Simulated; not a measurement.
Entries from a set of simulations; values are calculated unless marked as measured.

**How much does Be in Al(111), 2x2 scatter?**

The cell holds 44 atoms: 43 Al and 1 Be. Cell: a = 5.725 Å, b = 5.725 Å, c = 25.761 Å, α = 86.8°, β = 93.2°, γ = 120.0°. It derives from Al. Regions: lead, 24 atoms (24 Al); scattering region, 20 atoms (19 Al and 1 Be). The structure is stacked along c, and the current runs across the ab planes.

| Item | Value |
| --- | --- |
| method | plane-wave DFT, PBE, PAW files; ballistic transport by layer matching (Landauer), zero bias; PAW set soft_1 (and 1 further level or step) |
| program | unnamed code |
| settings of one run | cutoff 420 eV, 5×5×1 k-mesh, Fermi-Dirac occupations, smearing width 0.1 eV, face Al(111), defect Be, site substitutional, lateral cell 2x2, PAW set soft 1 |
| cost | 1 run, 7.2 min in all on 4 threads of Arm Neoverse V1, shared host (the runs of this entry) |
| notes | This run has no spin polarisation although its electron count is odd. |
| share of channels that pass, rigid | 0.928 |
| area resistance, rigid | 0.0514 fΩ m² |
| resistivity per at.% from the area resistance, times 3/4, rigid | 0.660 µΩ cm |

The plane of defects adds 0.051 fΩ m². Scaled to one atomic per cent that is 0.88 µΩ cm as it stands and 0.66 with the factor 3/4 for isotropic scattering on a spherical Fermi surface. These are rough estimates of the dilute value, not bounds. One Be in each 2x2 cell reflects 7.2 % of the lead's channels.

[Hosts, paths, dates, database ids (printed as entryN), source tags and the programs' standing remarks are cut or masked in the printed files.]
